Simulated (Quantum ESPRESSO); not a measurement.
# Ga2S2, 1 layer, stepped through biaxial strain, part 7 of 8

Wanted: a table for Ga2S2, 1 layer against biaxial strain, and what can be fitted to it.

Quantum ESPRESSO 7.5; plane-wave DFT, PBE, GBRV ultrasoft pseudopotentials.

So far. Step 7 (Relaxation with pw.x, -3 %): The relaxation lowers the energy by 6 meV an atom. Step 9 (Relaxing the ions, 3 %): The relaxation lowers the energy by 5 meV an atom.

### 11. Relaxing the ions, 4 %

Input file m8.relax.in:

```
&control
  prefix = 'm8.relax'
  outdir = './out'
  pseudo_dir = './pseudo'
  nstep = 40
  forc_conv_thr = 0.0003
  calculation = 'relax'
  tstress = .true.
/
&system
  ibrav = 0
  nat = 4
  ntyp = 2
  ecutwfc = 50
  ecutrho = 250
  occupations = 'smearing'
  smearing = 'fd'
  degauss = 0.002
/
&electrons
  conv_thr = 1e-09
  mixing_beta = 0.4
  electron_maxstep = 120
  mixing_mode = 'plain'
/
&ions
/
ATOMIC_SPECIES
  S   32.0600  s_pbe_v1.4.uspp.F.UPF
  Ga  69.7230  ga_pbe_v1.4.uspp.F.UPF
CELL_PARAMETERS angstrom
  3.76858500512000 0.00000000000000 0.00000000000000
  -1.88429250256000 3.26369035096000 0.00000000000000
  0.00000000000000 0.00000000000000 19.43875161000000
ATOMIC_POSITIONS crystal
  S   0.333333333300 0.666666666700 0.380485832200
  Ga  0.000000000000 0.000000000000 0.436426763900
  Ga  0.000000000000 0.000000000000 0.563573236100
  S   0.333333333300 0.666666666700 0.619514167800
K_POINTS automatic
  12 12 1 0 0 0
```

Run with:

```bash
$ OMP_NUM_THREADS=1 mpirun -n 4 pw.x -nk 4 -in m8.relax.in > m8.relax.out
```

What it wrote:

```text
[banner, memory and clock lines left out]
Program PWSCF v.7.5 starts
[...]
Message from routine setup:
[...]
number of electrons       =        50.00
     number of Kohn-Sham states=           30
     kinetic-energy cutoff     =      50.0000  Ry
     charge density cutoff     =     250.0000  Ry
[...]
number of k points=    19  Fermi-Dirac smearing, width (Ry)=  0.0020
[...]
Dense  grid:   107399 G-vectors     FFT dimensions: (  36,  36, 192)
[...]
negative rho (up, down):  1.473E-04 0.000E+00
     Starting wfcs are   32 randomized atomic wfcs
[...]
negative rho (up, down):  7.301E-05 0.000E+00
[...]
estimated scf accuracy    <       8.80426925 Ry
[...]
negative rho (up, down):  8.203E-05 0.000E+00
[...]
estimated scf accuracy    <       1.23362797 Ry
[...]
negative rho (up, down):  1.247E-04 0.000E+00
[...]
estimated scf accuracy    <       0.17623606 Ry
[...]
negative rho (up, down):  1.075E-04 0.000E+00
[...]
estimated scf accuracy    <       0.01975031 Ry
[...]
negative rho (up, down):  1.009E-04 0.000E+00
[...]
estimated scf accuracy    <       0.01282834 Ry
[...]
negative rho (up, down):  9.326E-05 0.000E+00
[...]
estimated scf accuracy    <       0.00079607 Ry
[...]
negative rho (up, down):  8.181E-05 0.000E+00
[...]
estimated scf accuracy    <       0.00033800 Ry
[...]
negative rho (up, down):  7.828E-05 0.000E+00
[...]
estimated scf accuracy    <       0.00002693 Ry
[...]
negative rho (up, down):  7.670E-05 0.000E+00
[...]
estimated scf accuracy    <       0.00000536 Ry
[...]
negative rho (up, down):  7.569E-05 0.000E+00
[...]
estimated scf accuracy    <       0.00000142 Ry
[...]
negative rho (up, down):  7.536E-05 0.000E+00
[...]
estimated scf accuracy    <       0.00000029 Ry
[...]
negative rho (up, down):  7.525E-05 0.000E+00
[...]
estimated scf accuracy    <       0.00000002 Ry
[...]
negative rho (up, down):  7.517E-05 0.000E+00
[...]
the Fermi energy is    -0.5009 ev
!    total energy              =    -879.06667413 Ry
     estimated scf accuracy    <          2.3E-10 Ry
     smearing contrib. (-TS)   =      -0.00000000 Ry
     internal energy E=F+TS    =    -879.06667413 Ry
[...]
one-electron contribution =   -2994.92102145 Ry
     hartree contribution      =    1499.12297317 Ry
     xc contribution           =    -113.80558131 Ry
     ewald contribution        =     730.53695546 Ry
     convergence has been achieved in  13 iterations
     negative rho (up, down):  7.517E-05 0.000E+00
[...]
Total force =     0.037824     Total SCF correction =     0.000039
[...]
negative rho (up, down):  7.517E-05 0.000E+00
[...]
negative rho (up, down):  7.367E-05 0.000E+00
[...]
negative rho (up, down):  7.333E-05 0.000E+00
[...]
estimated scf accuracy    <       0.00014607 Ry
[...]
negative rho (up, down):  7.781E-05 0.000E+00
[...]
estimated scf accuracy    <       0.00007207 Ry
[...]
negative rho (up, down):  7.493E-05 0.000E+00
[...]
estimated scf accuracy    <       0.00000256 Ry
[...]
negative rho (up, down):  7.653E-05 0.000E+00
[...]
estimated scf accuracy    <       0.00000077 Ry
[...]
negative rho (up, down):  7.718E-05 0.000E+00
[...]
estimated scf accuracy    <       0.00000006 Ry
[...]
negative rho (up, down):  7.611E-05 0.000E+00
[...]
estimated scf accuracy    <       0.00000003 Ry
[...]
negative rho (up, down):  7.578E-05 0.000E+00
[...]
estimated scf accuracy    <          5.1E-09 Ry
[...]
negative rho (up, down):  7.561E-05 0.000E+00
[...]
the Fermi energy is    -0.4920 ev
!    total energy              =    -879.06781327 Ry
     estimated scf accuracy    <          3.5E-10 Ry
     smearing contrib. (-TS)   =      -0.00000000 Ry
     internal energy E=F+TS    =    -879.06781327 Ry
[...]
one-electron contribution =   -2992.06989165 Ry
     hartree contribution      =    1497.71901793 Ry
     xc contribution           =    -113.81599188 Ry
     ewald contribution        =     729.09905232 Ry
     convergence has been achieved in   8 iterations
     negative rho (up, down):  7.561E-05 0.000E+00
[...]
Total force =     0.022903     Total SCF correction =     0.000054
[...]
negative rho (up, down):  7.561E-05 0.000E+00
[...]
negative rho (up, down):  7.383E-05 0.000E+00
[...]
negative rho (up, down):  7.373E-05 0.000E+00
[...]
estimated scf accuracy    <       0.00007295 Ry
[...]
negative rho (up, down):  7.619E-05 0.000E+00
[...]
estimated scf accuracy    <       0.00003028 Ry
[...]
negative rho (up, down):  7.545E-05 0.000E+00
[...]
estimated scf accuracy    <       0.00000211 Ry
[...]
negative rho (up, down):  7.633E-05 0.000E+00
[...]
estimated scf accuracy    <       0.00000033 Ry
[...]
negative rho (up, down):  7.654E-05 0.000E+00
[...]
estimated scf accuracy    <       0.00000004 Ry
[...]
negative rho (up, down):  7.584E-05 0.000E+00
[...]
estimated scf accuracy    <       0.00000002 Ry
[...]
negative rho (up, down):  7.563E-05 0.000E+00
[...]
estimated scf accuracy    <          2.0E-09 Ry
[...]
negative rho (up, down):  7.556E-05 0.000E+00
[...]
estimated scf accuracy    <          4.1E-10 Ry
[...]
negative rho (up, down):  7.557E-05 0.000E+00
[...]
the Fermi energy is    -0.8798 ev
!    total energy              =    -879.06841489 Ry
     estimated scf accuracy    <          3.2E-11 Ry
     smearing contrib. (-TS)   =      -0.00000000 Ry
     internal energy E=F+TS    =    -879.06841489 Ry
[...]
one-electron contribution =   -2991.03820890 Ry
     hartree contribution      =    1497.22141664 Ry
     xc contribution           =    -113.82668353 Ry
     ewald contribution        =     728.57506091 Ry
     convergence has been achieved in   9 iterations
     negative rho (up, down):  7.557E-05 0.000E+00
[...]
Total force =     0.011661     Total SCF correction =     0.000027
[...]
negative rho (up, down):  7.557E-05 0.000E+00
[...]
negative rho (up, down):  7.443E-05 0.000E+00
[...]
negative rho (up, down):  7.435E-05 0.000E+00
[...]
estimated scf accuracy    <       0.00002128 Ry
[...]
negative rho (up, down):  7.478E-05 0.000E+00
[...]
estimated scf accuracy    <       0.00000495 Ry
[...]
negative rho (up, down):  7.547E-05 0.000E+00
[...]
estimated scf accuracy    <       0.00000140 Ry
[...]
negative rho (up, down):  7.593E-05 0.000E+00
[...]
estimated scf accuracy    <       0.00000001 Ry
[...]
negative rho (up, down):  7.540E-05 0.000E+00
[...]
estimated scf accuracy    <          2.0E-09 Ry
[...]
negative rho (up, down):  7.538E-05 0.000E+00
[...]
estimated scf accuracy    <          1.9E-10 Ry
[...]
negative rho (up, down):  7.537E-05 0.000E+00
[...]
estimated scf accuracy    <          1.0E-10 Ry
[...]
negative rho (up, down):  7.536E-05 0.000E+00
[...]
the Fermi energy is    -0.8764 ev
!    total energy              =    -879.06876272 Ry
     estimated scf accuracy    <          1.2E-11 Ry
     smearing contrib. (-TS)   =      -0.00000000 Ry
     internal energy E=F+TS    =    -879.06876272 Ry
[...]
one-electron contribution =   -2995.83445995 Ry
     hartree contribution      =    1499.63430045 Ry
     xc contribution           =    -113.84209678 Ry
     ewald contribution        =     730.97349356 Ry
     convergence has been achieved in   9 iterations
     negative rho (up, down):  7.536E-05 0.000E+00
[...]
Total force =     0.009261     Total SCF correction =     0.000026
[...]
negative rho (up, down):  7.536E-05 0.000E+00
[...]
negative rho (up, down):  7.845E-05 0.000E+00
[...]
negative rho (up, down):  7.695E-05 0.000E+00
[...]
estimated scf accuracy    <       0.00006627 Ry
[...]
negative rho (up, down):  7.669E-05 0.000E+00
[...]
estimated scf accuracy    <       0.00002807 Ry
[...]
negative rho (up, down):  7.583E-05 0.000E+00
[...]
estimated scf accuracy    <       0.00000092 Ry
[...]
negative rho (up, down):  7.576E-05 0.000E+00
[...]
estimated scf accuracy    <       0.00000030 Ry
[...]
negative rho (up, down):  7.564E-05 0.000E+00
[...]
estimated scf accuracy    <       0.00000002 Ry
[...]
negative rho (up, down):  7.542E-05 0.000E+00
[...]
estimated scf accuracy    <          6.0E-09 Ry
[...]
negative rho (up, down):  7.532E-05 0.000E+00
[...]
estimated scf accuracy    <          4.9E-10 Ry
[...]
negative rho (up, down):  7.527E-05 0.000E+00
[...]
estimated scf accuracy    <          1.5E-10 Ry
[...]
negative rho (up, down):  7.521E-05 0.000E+00
[...]
the Fermi energy is    -0.8755 ev
!    total energy              =    -879.06888854 Ry
     estimated scf accuracy    <          3.8E-12 Ry
     smearing contrib. (-TS)   =      -0.00000000 Ry
     internal energy E=F+TS    =    -879.06888854 Ry
[...]
one-electron contribution =   -3000.72346580 Ry
     hartree contribution      =    1502.07774399 Ry
     xc contribution           =    -113.84699175 Ry
     ewald contribution        =     733.42382502 Ry
     convergence has been achieved in   9 iterations
     negative rho (up, down):  7.521E-05 0.000E+00
[...]
Total force =     0.008373     Total SCF correction =     0.000015
[...]
negative rho (up, down):  7.521E-05 0.000E+00
[...]
negative rho (up, down):  8.289E-05 0.000E+00
[...]
negative rho (up, down):  7.887E-05 0.000E+00
[...]
estimated scf accuracy    <       0.00024178 Ry
[...]
negative rho (up, down):  7.922E-05 0.000E+00
[...]
estimated scf accuracy    <       0.00010333 Ry
[...]
negative rho (up, down):  7.578E-05 0.000E+00
[...]
estimated scf accuracy    <       0.00000294 Ry
[...]
negative rho (up, down):  7.668E-05 0.000E+00
[...]
estimated scf accuracy    <       0.00000122 Ry
[...]
negative rho (up, down):  7.602E-05 0.000E+00
[...]
estimated scf accuracy    <       0.00000005 Ry
[...]
negative rho (up, down):  7.525E-05 0.000E+00
[...]
estimated scf accuracy    <       0.00000002 Ry
[...]
negative rho (up, down):  7.488E-05 0.000E+00
[...]
estimated scf accuracy    <          2.2E-09 Ry
[...]
negative rho (up, down):  7.470E-05 0.000E+00
[...]
estimated scf accuracy    <          2.9E-10 Ry
[...]
negative rho (up, down):  7.462E-05 0.000E+00
[...]
estimated scf accuracy    <          2.7E-11 Ry
[...]
negative rho (up, down):  7.456E-05 0.000E+00
[...]
the Fermi energy is    -0.8739 ev
!    total energy              =    -879.06904068 Ry
     estimated scf accuracy    <          1.6E-12 Ry
     smearing contrib. (-TS)   =      -0.00000000 Ry
     internal energy E=F+TS    =    -879.06904068 Ry
[...]
one-electron contribution =   -3009.56361353 Ry
     hartree contribution      =    1506.49255414 Ry
     xc contribution           =    -113.85371309 Ry
     ewald contribution        =     737.85573180 Ry
     convergence has been achieved in  10 iterations
     negative rho (up, down):  7.456E-05 0.000E+00
[...]
Total force =     0.005103     Total SCF correction =     0.000002
[...]
negative rho (up, down):  7.456E-05 0.000E+00
[...]
negative rho (up, down):  8.078E-05 0.000E+00
[...]
negative rho (up, down):  7.759E-05 0.000E+00
[...]
estimated scf accuracy    <       0.00015337 Ry
[...]
negative rho (up, down):  7.788E-05 0.000E+00
[...]
estimated scf accuracy    <       0.00006191 Ry
[...]
negative rho (up, down):  7.500E-05 0.000E+00
[...]
estimated scf accuracy    <       0.00000146 Ry
[...]
negative rho (up, down):  7.574E-05 0.000E+00
[...]
estimated scf accuracy    <       0.00000070 Ry
[...]
negative rho (up, down):  7.521E-05 0.000E+00
[...]
estimated scf accuracy    <       0.00000002 Ry
[...]
negative rho (up, down):  7.446E-05 0.000E+00
[...]
estimated scf accuracy    <          7.0E-09 Ry
[...]
negative rho (up, down):  7.414E-05 0.000E+00
[...]
estimated scf accuracy    <          7.8E-10 Ry
[...]
negative rho (up, down):  7.400E-05 0.000E+00
[...]
estimated scf accuracy    <          1.2E-10 Ry
[...]
negative rho (up, down):  7.394E-05 0.000E+00
[...]
estimated scf accuracy    <          2.4E-11 Ry
[...]
negative rho (up, down):  7.389E-05 0.000E+00
[...]
the Fermi energy is    -0.8725 ev
!    total energy              =    -879.06908474 Ry
     estimated scf accuracy    <          1.3E-12 Ry
     smearing contrib. (-TS)   =      -0.00000000 Ry
     internal energy E=F+TS    =    -879.06908474 Ry
[...]
one-electron contribution =   -3016.42031883 Ry
     hartree contribution      =    1509.91427241 Ry
     xc contribution           =    -113.85741639 Ry
     ewald contribution        =     741.29437806 Ry
     convergence has been achieved in  10 iterations
     negative rho (up, down):  7.389E-05 0.000E+00
[...]
Total force =     0.001110     Total SCF correction =     0.000007
[...]
negative rho (up, down):  7.389E-05 0.000E+00
[...]
negative rho (up, down):  7.395E-05 0.000E+00
[...]
negative rho (up, down):  7.393E-05 0.000E+00
[...]
estimated scf accuracy    <       0.00000012 Ry
[...]
negative rho (up, down):  7.391E-05 0.000E+00
[...]
estimated scf accuracy    <       0.00000003 Ry
[...]
negative rho (up, down):  7.390E-05 0.000E+00
[...]
estimated scf accuracy    <          5.6E-09 Ry
[...]
negative rho (up, down):  7.390E-05 0.000E+00
[...]
estimated scf accuracy    <          7.9E-10 Ry
[...]
negative rho (up, down):  7.390E-05 0.000E+00
[...]
estimated scf accuracy    <          5.3E-11 Ry
[...]
negative rho (up, down):  7.390E-05 0.000E+00
[...]
the Fermi energy is    -0.8724 ev
!    total energy              =    -879.06908635 Ry
     estimated scf accuracy    <          6.2E-12 Ry
     smearing contrib. (-TS)   =      -0.00000000 Ry
     internal energy E=F+TS    =    -879.06908635 Ry
[...]
one-electron contribution =   -3016.20613274 Ry
     hartree contribution      =    1509.80633790 Ry
     xc contribution           =    -113.85661889 Ry
     ewald contribution        =     741.18732738 Ry
     convergence has been achieved in   6 iterations
     negative rho (up, down):  7.390E-05 0.000E+00
[...]
Total force =     0.000392     Total SCF correction =     0.000005
[...]
negative rho (up, down):  7.390E-05 0.000E+00
[...]
```

The job ended after 5.4 min (4 MPI ranks of Arm Neoverse V1, shared host; peak memory 0.81 GiB).

(Part 7 of 8 ends here.)

[Logs are printed without paths, hosts, clocks, repeated set-up lines and the standing remarks that a program may print on its own settings, such as how far it seeks lower states.]

[Hosts, paths, dates, database ids (printed as entryN), source tags and the programs' standing remarks are cut or masked in the printed files.]

[Maps of the electrostatic potential energy from the unnamed code leave out the sawtooth potential of an applied field or a dipole correction, so their vacuum need not be flat; planar profiles and work functions include it.]
